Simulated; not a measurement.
# linear Pd chain: how converged is the conductance?

Wanted: the settings that a converged conductance needs.

Method: DFT PBE, plane waves, PAW; relaxation of a chain's period, in the first sound run; inputs show where later runs differ.

### 1. The starting structure

The cell holds 1 atom: 1 Pd. Its edges and angles: a = 7.500 Å, b = 7.500 Å, c = 2.585 Å, α = 90.0°, β = 90.0°, γ = 90.0°. Vacuum lies along a and b. The structure's axis is c.

### 2. Relaxation of atoms and period

Band widths follow the bond lengths, so the chain is relaxed first. The atoms and the third cell vector are free; the box across stays fixed as vacuum. Moments are seeded so that a magnetic state can form if it lies lower. A Fermi-Dirac smearing is set since the result may be a metal. The pressure printed is a third of the stress's trace over the whole box, vacuum included; only the stress along the axis is relaxed.

File input.yaml:

```yaml
crystal:
  lattice:
    - [7.5, 0.0, 0.0]
    - [0.0, 7.5, 0.0]
    - [0.0, 0.0, 2.5854]
  atoms:
    - { symbol: Pd, position: [0.5, 0.5, 0.0], spin: 0.6 }
magnetization:
  spin_polarized: true
kpoints:
  mp_grid: { grid: [1, 1, 31] }
scf:
  occupations: { method: fermi_dirac, width: 0.05 }
hamiltonian:
  xc: pbe
relax:
  cell: { fix: [a, b, alpha, beta, gamma] }
  max_steps: 60
```

The run is started by

```console
$ dft run input.yaml --threads 4 --pin off --max-ram 8192MiB --backend cpu --events-out ev --progress --plain --runs-dir out
```

Numbers of over 12 decimals in the logs are rounded to 6 here.

What it wrote:

```text
Engine: dft, x86_64-unknown-linux-gnu
Pseudopotentials: kind: paw
Pseudopotential: Pd, paw, valence charge 18, recommended cutoff 420 eV (normal), Pd.paw
Functional definition: PBE
  parameter kappa = 0.804
  parameter beta = 0.066725
  exchange = pbe_x(kappa = kappa, mu = beta*pi^2/3)
  correlation = pbe_c(beta = beta)
Crystal: 1 atoms, lattice volume = 145.429 Å³
Basis set: ecut = 420 eV, 2857 PW (Γ), exchange–correlation on 108×108×36 points (8 copies of the dense FFT grid, shifted against one another)
Bands: 14, of which v1, the nominal top of the filled ones, is band 9 counted from 1 (8 counted from 0)
Symmetry: 16 space group operations
Space group: P4/mmm (ITA 123), of the structure as read, at distance tolerance 5.3e-5 Å
Magnetic group: BNS 123.339 (UNI 999), of the structure as read, at distance tolerance 5.3e-5 Å
k-points: 16 of 31
Non-local potential: Pd, projectors of the file, l = 0: 2, l = 1: 2, l = 2: 2, l = 3: 1
PAW form: soft (Blöchl's): semilocal exchange-correlation on the pseudo side does not see the compensation charge
PAW one-centre angular grid: Pd, 590 points (default); XC on 64 Gauss nodes
Initial density: superposition of atomic densities (neutral atoms: chi_scale 0, normalization atom)
Starting moments: Σ|m| = 0.6 μB on 1 of 1 site
Initial wavefunctions: pseudopotential atomic-orbital guess
Functional: x = pbe(κ = 0.804, μ = 0.219515), c = pbe(β = 0.066725)
SCF iter   1: F=—  HF=-6971.238205 eV  |F-HF|=—  |Δ(HF+E_count)|=         —  Δρ=3.14e-2 (↑3.14e-2 ↓2.40e-2)  dr2=5.43e0  dr2_m=6.77e-2  M=0.385 μB ∫|m|=0.390 μB  β_m=0.30  ethr=3.10e-3  ⟨swp⟩=4.7  Hψ=2227  notcnv=0
preconditioner: auto → LDOS  [metal: Δε(μ)=0.059 eV  Ē_g=5.386 eV  σ=0.050 eV  W_gap=0.27  n_scr=20 (ndim 8)  ℏωp=9.7 eV  f_vac=0.746  D(μ)=2.64/eV (n_scr^D=12)]
spin=Collinear: LDOS preconditioning applied to the charge; magnetization (m = ρ↑ − ρ↓) channel mixes plain (no charge-response kernel on spin).
SCF iter   2: F=—  HF=-6970.623255 eV  |F-HF|=—  |Δ(HF+E_count)|=   6.15e-1  Δρ=1.70e-2 (↑1.70e-2 ↓1.61e-2)  dr2=1.97e0  dr2_m=2.61e-2  M=0.437 μB ∫|m|=0.441 μB  β_m=0.30  ethr=3.10e-3  ⟨swp⟩=2.3  Hψ=1023  notcnv=0  defer=8
SCF iter   3: F=—  HF=-6970.295689 eV  |F-HF|=—  |Δ(HF+E_count)|=   3.28e-1  Δρ=7.78e-3 (↑4.25e-3 ↓7.78e-3)  dr2=1.16e-1  dr2_m=1.62e-2  M=0.558 μB ∫|m|=0.558 μB  β_m=1.00  ethr=3.10e-3  ⟨swp⟩=2.2  Hψ=753  notcnv=0  defer=8
SCF iter   4: F=—  HF=-6970.314214 eV  |F-HF|=—  |Δ(HF+E_count)|=   1.85e-2  Δρ=3.92e-3 (↑1.74e-3 ↓3.92e-3)  dr2=4.83e-2  dr2_m=3.72e-3  M=0.641 μB ∫|m|=0.641 μB  β_m=1.00  ethr=6.42e-4  ⟨swp⟩=2.5  Hψ=965  notcnv=0  defer=8
SCF iter   5: F=—  HF=-6970.309801 eV  |F-HF|=—  |Δ(HF+E_count)|=   4.41e-3  Δρ=1.44e-3 (↑1.44e-3 ↓1.15e-3)  dr2=3.10e-3  dr2_m=4.27e-4  M=0.674 μB ∫|m|=0.675 μB  β_m=1.00  ethr=2.68e-4  ⟨swp⟩=2.5  Hψ=804  notcnv=0  defer=12
SCF iter   6: F=—  HF=-6970.315909 eV  |F-HF|=—  |Δ(HF+E_count)|=   6.11e-3  Δρ=3.87e-4 (↑3.87e-4 ↓3.19e-4)  dr2=1.60e-4  dr2_m=1.27e-4  M=0.691 μB ∫|m|=0.692 μB  β_m=0.30  ethr=1.72e-5  ⟨swp⟩=2.6  Hψ=782  notcnv=0  defer=12
Mixer restart at iter 6: flushing history
spin-set hold released at iteration 6 (site moments contracting): the magnetisation degrees of freedom join the quasi-Newton model from the next iteration; the mixer history was flushed
SCF iter   7: F=—  HF=-6970.317359 eV  |F-HF|=—  |Δ(HF+E_count)|=   1.45e-3  Δρ=3.47e-4 (↑3.47e-4 ↓3.21e-4)  dr2=5.80e-5  dr2_m=1.31e-4  M=0.695 μB ∫|m|=0.696 μB  β_m=0.65  ethr=8.90e-7  ⟨swp⟩=2.2  Hψ=623  notcnv=0  defer=12
SCF iter   8: F=—  HF=-6970.318908 eV  |F-HF|=—  |Δ(HF+E_count)|=   1.55e-3  Δρ=1.44e-4 (↑1.44e-4 ↓1.37e-4)  dr2=3.16e-6  dr2_m=2.47e-5  M=0.707 μB ∫|m|=0.708 μB  β_m=0.78  ethr=3.22e-7  ⟨swp⟩=2.0  Hψ=877  notcnv=0  defer=12
SCF iter   9: F=—  HF=-6970.318814 eV  |F-HF|=—  |Δ(HF+E_count)|=   9.39e-5  Δρ=9.66e-5 (↑3.21e-5 ↓9.66e-5)  dr2=1.49e-5  dr2_m=3.91e-6  M=0.709 μB ∫|m|=0.710 μB  β_m=0.76  ethr=1.76e-8  ⟨swp⟩=2.0  Hψ=856  notcnv=0  defer=12
SCF iter  10: F=—  HF=-6970.318812 eV  |F-HF|=—  |Δ(HF+E_count)|=   1.42e-6  Δρ=1.24e-5 (↑6.28e-6 ↓1.24e-5)  dr2=2.00e-7  dr2_m=9.16e-8  M=0.709 μB ∫|m|=0.710 μB  β_m=0.88  ethr=1.76e-8  ⟨swp⟩=2.0  Hψ=692  notcnv=0  defer=12
SCF iter  11: F=—  HF=-6970.318813 eV  |F-HF|=—  |Δ(HF+E_count)|=   3.24e-7  Δρ=5.32e-6 (↑3.36e-6 ↓5.32e-6)  dr2=3.14e-8  dr2_m=1.69e-8  M=0.709 μB ∫|m|=0.710 μB  β_m=0.94  ethr=5.56e-10  ⟨swp⟩=4.0  Hψ=1304  notcnv=0
SCF iter  12: F=-6970.318813 eV  HF=-6970.318813 eV  |F-HF|=1.26e-9  |Δ(HF+E_count)|=   4.60e-8  Δρ=1.05e-6 (↑5.23e-7 ↓1.05e-6)  dr2=2.06e-9  dr2_m=4.41e-10  M=0.709 μB ∫|m|=0.710 μB  ethr=1.74e-10  ⟨swp⟩=3.7  Hψ=1181  notcnv=0
SCF 1 converged in 12 iterations: F = -6970.318813 eV  dr2 = 2.06e-9
  greatest PAW one-centre occupation: 1.000 electrons in one spin orbital (limit 2), on the Pd atom at site 0 (counted from 0), in its partial waves of l = 0
relax step   1: F+E_penalty+E_count = -6970.31881275 eV  Δ(F+E_penalty+E_count) = +0.000e0 eV  max|allowed force component| = 0.000e0 eV/Å  Δτ_max = 0.0000 Å  P = -0.748 GPa  Ω = 145.429 Å³  fix = [a, b, alpha, beta, gamma]  reactions: a -0.120, b -0.120 GPa  (12 SCF iters, dr2 threshold 1.00e-7 eV, accepted)
Crystal: 1 atoms, lattice volume = 140.523 Å³
Basis set: ecut = 420 eV, 2753 PW (Γ), exchange–correlation on 108×108×36 points (8 copies of the dense FFT grid, shifted against one another)
Initial density: handed on by an earlier stage of this run
Starting moments: Σ|m| = 0.6 μB on 1 of 1 site; this step starts from the density that it was given
Initial wavefunctions: those handed on with the density
iter 1 solved again at ethr=1.40e-4 eV; its pass at ethr=3.10e-3 eV (dr2=2.52e-2 eV) is discarded
SCF iter   1: F=—  HF=-6970.370181 eV  |F-HF|=—  |Δ(HF+E_count)|=         —  Δρ=2.03e-3 (↑1.64e-3 ↓2.03e-3)  dr2=2.48e-2  dr2_m=1.09e-4  M=0.703 μB ∫|m|=0.703 μB  β_m=0.30  ethr=1.40e-4  ⟨swp⟩=1.0  Hψ=2798  notcnv=0
preconditioner: auto → LDOS  [metal: Δε(μ)=0.019 eV  Ē_g=6.900 eV  σ=0.050 eV  W_gap=0.09  n_scr=20 (ndim 8)  ℏωp=9.9 eV  f_vac=0.724  D(μ)=2.15/eV (n_scr^D=8)]
spin=Collinear: LDOS preconditioning applied to the charge; magnetization (m = ρ↑ − ρ↓) channel mixes plain (no charge-response kernel on spin).
SCF iter   2: F=—  HF=-6970.367259 eV  |F-HF|=—  |Δ(HF+E_count)|=   2.92e-3  Δρ=1.20e-3 (↑8.66e-4 ↓1.20e-3)  dr2=8.44e-3  dr2_m=6.08e-5  M=0.702 μB ∫|m|=0.702 μB  β_m=0.48  ethr=1.38e-4  ⟨swp⟩=2.0  Hψ=576  notcnv=0
[...]
SCF iter   5: F=—  HF=-6970.377584 eV  |F-HF|=—  |Δ(HF+E_count)|=   7.24e-4  Δρ=9.29e-4 (↑9.29e-4 ↓7.97e-4)  dr2=3.47e-5  dr2_m=9.24e-4  M=0.445 μB ∫|m|=0.445 μB  β_m=0.19  ethr=5.55e-7  ⟨swp⟩=2.2  Hψ=818  notcnv=0
SCF iter   6: F=—  HF=-6970.378361 eV  |F-HF|=—  |Δ(HF+E_count)|=   7.77e-4  Δρ=7.08e-4 (↑7.08e-4 ↓6.90e-4)  dr2=1.70e-6  dr2_m=6.07e-4  M=0.393 μB ∫|m|=0.393 μB  β_m=0.22  ethr=1.93e-7  ⟨swp⟩=2.0  Hψ=896  notcnv=0
SCF iter   7: F=—  HF=-6970.378793 eV  |F-HF|=—  |Δ(HF+E_count)|=   4.33e-4  Δρ=4.81e-4 (↑4.81e-4 ↓4.17e-4)  dr2=7.23e-5  dr2_m=2.02e-4  M=0.341 μB ∫|m|=0.342 μB  β_m=0.66  ethr=9.42e-9  ⟨swp⟩=3.5  Hψ=1219  notcnv=0
SCF iter   8: F=—  HF=-6970.379080 eV  |F-HF|=—  |Δ(HF+E_count)|=   2.86e-4  Δρ=3.67e-4 (↑3.67e-4 ↓2.67e-4)  dr2=8.63e-5  dr2_m=2.24e-5  M=0.169 μB ∫|m|=0.170 μB  β_m=0.83  ethr=9.42e-9  ⟨swp⟩=3.8  Hψ=1266  notcnv=0
SCF iter   9: F=—  HF=-6970.379175 eV  |F-HF|=—  |Δ(HF+E_count)|=   9.52e-5  Δρ=1.63e-4 (↑9.24e-5 ↓1.63e-4)  dr2=9.23e-6  dr2_m=1.96e-5  M=0.205 μB ∫|m|=0.206 μB  β_m=0.81  ethr=9.42e-9  ⟨swp⟩=3.0  Hψ=1069  notcnv=0
SCF iter  10: F=—  HF=-6970.379252 eV  |F-HF|=—  |Δ(HF+E_count)|=   7.70e-5  Δρ=1.18e-4 (↑5.72e-5 ↓1.18e-4)  dr2=5.89e-6  dr2_m=8.58e-6  M=0.241 μB ∫|m|=0.242 μB  β_m=0.91  ethr=9.42e-9  ⟨swp⟩=3.2  Hψ=976  notcnv=0
SCF iter  11: F=—  HF=-6970.379276 eV  |F-HF|=—  |Δ(HF+E_count)|=   2.40e-5  Δρ=3.12e-5 (↑4.39e-6 ↓3.12e-5)  dr2=8.23e-7  dr2_m=3.22e-7  M=0.267 μB ∫|m|=0.267 μB  β_m=0.95  ethr=9.42e-9  ⟨swp⟩=2.9  Hψ=838  notcnv=0
SCF iter  12: F=—  HF=-6970.379275 eV  |F-HF|=—  |Δ(HF+E_count)|=   7.46e-7  Δρ=2.23e-5 (↑1.91e-5 ↓2.23e-5)  dr2=2.58e-8  dr2_m=5.23e-7  M=0.275 μB ∫|m|=0.276 μB  β_m=0.98  ethr=5.56e-10  ⟨swp⟩=3.0  Hψ=1751  notcnv=0
iter 13 did not close the SCF: its close was put off for a magnetic moment that had not settled (scf_convergence_deferred on its scf_iter line)
SCF iter  13: F=-6970.379276 eV  HF=-6970.379276 eV  |F-HF|=6.16e-9  |Δ(HF+E_count)|=   1.13e-6  Δρ=3.68e-6 (↑3.68e-6 ↓3.63e-6)  dr2=6.46e-10  dr2_m=1.64e-8  M=0.271 μB ∫|m|=0.271 μB  β_m=0.99  ethr=1.43e-10  ⟨swp⟩=4.6  Hψ=1422  notcnv=0
SCF iter  14: F=-6970.379276 eV  HF=-6970.379276 eV  |F-HF|=4.82e-11  |Δ(HF+E_count)|=   3.60e-8  Δρ=3.27e-7 (↑3.17e-7 ↓3.27e-7)  dr2=1.55e-11  dr2_m=1.19e-10  M=0.270 μB ∫|m|=0.270 μB  ethr=3.59e-12  ⟨swp⟩=1.0  Hψ=1572  notcnv=0
SCF 3 converged in 14 iterations: F = -6970.379276 eV  dr2 = 1.55e-11
relax step   3: F+E_penalty+E_count = -6970.37927649 eV  Δ(F+E_penalty+E_count) = -1.341e-2 eV  max|allowed force component| = 0.000e0 eV/Å  Δτ_max = 0.0000 Å  P = -0.080 GPa  Ω = 136.010 Å³  energy of the carried Pulay correction = +7.956e-4 eV  fix = [a, b, alpha, beta, gamma]  reactions: a -0.134, b -0.134 GPa  (14 SCF iters, dr2 threshold 1.00e-7 eV, accepted)
Initial wavefunctions: pseudopotential atomic-orbital guess (no wavefunctions were taken with the density)
iter 1 solved again at ethr=1.46e-7 eV; its pass at ethr=3.10e-3 eV (dr2=2.64e-5 eV) is discarded
SCF iter   1: F=—  HF=-6970.378174 eV  |F-HF|=—  |Δ(HF+E_count)|=         —  Δρ=7.22e-5 (↑7.22e-5 ↓6.56e-5)  dr2=4.30e-6  dr2_m=2.19e-8  M=0.270 μB ∫|m|=0.270 μB  β_m=0.30  ethr=1.46e-7  ⟨swp⟩=3.2  Hψ=3702  notcnv=0
preconditioner: auto → LDOS  [metal: Δε(μ)=0.119 eV  Ē_g=7.272 eV  σ=0.050 eV  W_gap=0.46  n_scr=20 (ndim 8)  ℏωp=10.1 eV  f_vac=0.721  D(μ)=2.68/eV (n_scr^D=20)]
spin=Collinear: LDOS preconditioning applied to the charge; magnetization (m = ρ↑ − ρ↓) channel mixes plain (no charge-response kernel on spin).
SCF iter   2: F=—  HF=-6970.378177 eV  |F-HF|=—  |Δ(HF+E_count)|=   3.12e-6  Δρ=4.89e-5 (↑4.89e-5 ↓4.32e-5)  dr2=1.92e-6  dr2_m=1.97e-8  M=0.270 μB ∫|m|=0.270 μB  β_m=0.54  ethr=2.39e-8  ⟨swp⟩=2.1  Hψ=680  notcnv=0
SCF iter   3: F=—  HF=-6970.378177 eV  |F-HF|=—  |Δ(HF+E_count)|=   7.31e-7  Δρ=9.17e-6 (↑9.17e-6 ↓8.05e-6)  dr2=7.21e-8  dr2_m=1.82e-9  M=0.270 μB ∫|m|=0.270 μB  β_m=0.60  ethr=1.06e-8  ⟨swp⟩=2.7  Hψ=749  notcnv=0
SCF iter   4: F=—  HF=-6970.378178 eV  |F-HF|=—  |Δ(HF+E_count)|=   1.69e-7  Δρ=1.57e-6 (↑1.57e-6 ↓1.50e-6)  dr2=7.07e-9  dr2_m=3.03e-10  M=0.270 μB ∫|m|=0.270 μB  β_m=0.78  ethr=4.01e-10  ⟨swp⟩=2.7  Hψ=764  notcnv=0
SCF iter   5: F=—  HF=-6970.378178 eV  |F-HF|=—  |Δ(HF+E_count)|=   2.75e-8  Δρ=3.81e-7 (↑3.81e-7 ↓1.99e-7)  dr2=4.17e-10  dr2_m=5.16e-11  M=0.270 μB ∫|m|=0.270 μB  β_m=0.85  ethr=3.93e-11  ⟨swp⟩=2.1  Hψ=628  notcnv=0
SCF iter   6: F=—  HF=-6970.378178 eV  |F-HF|=—  |Δ(HF+E_count)|=   5.64e-8  Δρ=1.54e-7 (↑1.54e-7 ↓9.66e-8)  dr2=2.56e-11  dr2_m=1.27e-11  M=0.270 μB ∫|m|=0.270 μB  β_m=0.92  ethr=2.32e-12  ⟨swp⟩=2.0  Hψ=597  notcnv=0
SCF iter   7: F=-6970.378178 eV  HF=-6970.378178 eV  |F-HF|=1.82e-12  |Δ(HF+E_count)|=  2.91e-11  Δρ=6.76e-8 (↑6.76e-8 ↓6.65e-8)  dr2=1.44e-12  dr2_m=4.34e-12  M=0.270 μB ∫|m|=0.270 μB  ethr=1.00e-12  ⟨swp⟩=5.0  Hψ=1627  notcnv=0
SCF 4 converged in 7 iterations: F = -6970.378178 eV  dr2 = 1.44e-12
relax step   4: F+E_penalty+E_count = -6970.37817762 eV  Δ(F+E_penalty+E_count) = +1.099e-3 eV  max|allowed force component| = 0.000e0 eV/Å  Δτ_max = 0.0000 Å  P = -0.076 GPa  Ω = 136.010 Å³  fix = [a, b, alpha, beta, gamma]  reactions: a -0.131, b -0.131 GPa  stress off target by 3.42e-2 GPa on what of the cell is left free  SCF on the basis re-selected at this cell (its energy is not comparable with the rows above)  (7 SCF iters)
basis re-selected at this cell: Δ(F+E_penalty+E_count) = +1.099e-3 eV, ΔP = +0.004 GPa vs the last step (what re-selecting the basis moved, of the pressure what is left beyond the Pulay correction that the steps carried, after the strain that the cell walked since its last selection, with what the two solves' SCF thresholds leave and, on support functions, any second-order correction that the steps lacked; it is no measure of the basis error at this ecutwfc). This SCF's stress stands 3.42e-2 GPa from its target on what of the cell is left free (relax.cell.stress_tol is 5.00e-2 GPa) and its largest allowed force component is 0.00e0 eV/Å (relax.f_tol is 1.00e-2 eV/Å): [rest of the remark cut]
SCF converged after 7 iterations
Magnetization: 0.2697 μB (9.1349 up, 8.8651 down)
Absolute magnetization: 0.2703 μB (∫|ρ↑−ρ↓|, with the PAW one-centre terms)
Spin contamination: 0.0012 ħ² per cell (⟨S²⟩ above its minimum at these occupations)
Per-site moments (μB) at R_I (Å): [(0.237015, 0.997404)]
Free energy (F): -6970.378178 eV
Harris-Foulkes:  -6970.378178 eV  (|F-HF|=1.82e-12)
Internal energy: -6970.356103 eV  (E = F + TS)
E sigma→0 (E₀):  -6970.367140 eV
Entropy (-TS):   -0.022075 eV (-22.075 meV/atom)
Fermi energy:    -2.642310 eV
--- Per-component energies (eV) ---
  E_band       = -523.753813
  E_kinetic    = 514.745258
  E_local      = -5718.898396  (includes V_loc(G=0)·N_el)
  E_nonlocal   = 219.584720
  E_hartree    = 2500.481233
  E_xc         = -165.853786
  E_vxc        = -207.531551  (∫ρ·V_xc dr)
  E_paw        = -3752.208108  (= ΣΔE_a)
  E_vpaw       = -332.616467  (= ΣTr[D̂ρ^β])
  E_aug_tail   = 0.000212  (compensation charges beyond the density's cutoff)
  E_ewald      = -568.207235
  E_smearing   = -0.022075  (= −TS)
  E_closure    = 0.000000  (closes the sum)
  Σ components = -6970.378178   (vs F -6970.378178, Δ=0.00e0)
--- Forces (eV/Å), atoms counted from 1 ---
  atom   1  Pd     0.00000000     0.00000000     0.00000000
  max |Σ_I F_I| component: 1.77e-28 eV/Å
--- Stress (GPa, compression-positive) ---
       -0.130862       0.000000       0.000000
        0.000000      -0.130862       0.000000
        0.000000       0.000000       0.034159
  P = ⅓ Tr σ = -0.0759 GPa (-0.759 kbar)
--- Relaxed structure (3 steps of the walk, 3 accepted, 1 SCFs on fresh bases) ---
  F+E_penalty+E_count = -6970.37817762 eV   max|allowed force component| = 0.000e0 eV/Å   (the final SCF, on the basis selected at the relaxed cell)
  cell:  # Å, volume = 136.0096 Å³
    - [7.5, 0.0, 0.0]
    - [0.0, 7.5, 0.0]
    - [0.0, 0.0, 2.417948]
  atoms:
    - { symbol: Pd, position: [0.5, 0.5, 0.0] }
```

Run time: 7.8 s. Hardware: 4 threads of AMD EPYC 9R45, shared host; peak memory 0.53 GiB; 7.4 s of CPU time.

The steps of the relaxation:

| step | energy less that of the first step (eV) | largest force component (eV/Å) | pressure (GPa) | volume (Å³) |
| --- | --- | --- | --- | --- |
| 1 | 0.0000 | 0.0000 | -0.75 | 145.43 |
| 2 | -0.0471 | 0.0000 | -0.41 | 140.52 |
| 3 | -0.0605 | 0.0000 | -0.08 | 136.01 |
| 4* | -0.0594 | 0.0000 | -0.08 | 136.01 |

Relaxation steps marked * repeat the geometry before them on a plane-wave basis chosen anew for their cell, so energy and pressure can jump there.

| cell as run | before | after | change |
| --- | --- | --- | --- |
| c (Å) | 2.585 | 2.418 | -6.5 % |

The relaxed structure:

```xyz
1
Lattice="7.5000 0.0000 0.0000 0.0000 7.5000 0.0000 0.0000 0.0000 2.4179" Properties=species:S:1:pos:R:3
Pd    3.7500    3.7500    0.0000
```

This step gave:

- energy at zero smearing: -6970.3671 eV
- total moment: 0.2697 μB
- absolute moment: 0.2703 μB
- cell length along the wire: 2.418 Å

Site moment by atom:

| atom | site moment (μB) |
| --- | --- |
| Pd1 | 0.237 |

The cell's length comes to 2.418 Å with an absolute moment of 0.27 μB a cell.

(Part 1 of 4 ends here.)

[Logs are printed without paths, hosts, clocks, repeated set-up lines and the standing remarks that a program may print on its own settings, such as how far it seeks lower states.]

[Hosts, paths, dates, database ids (printed as entryN), source tags and the programs' standing remarks are cut or masked in the printed files.]
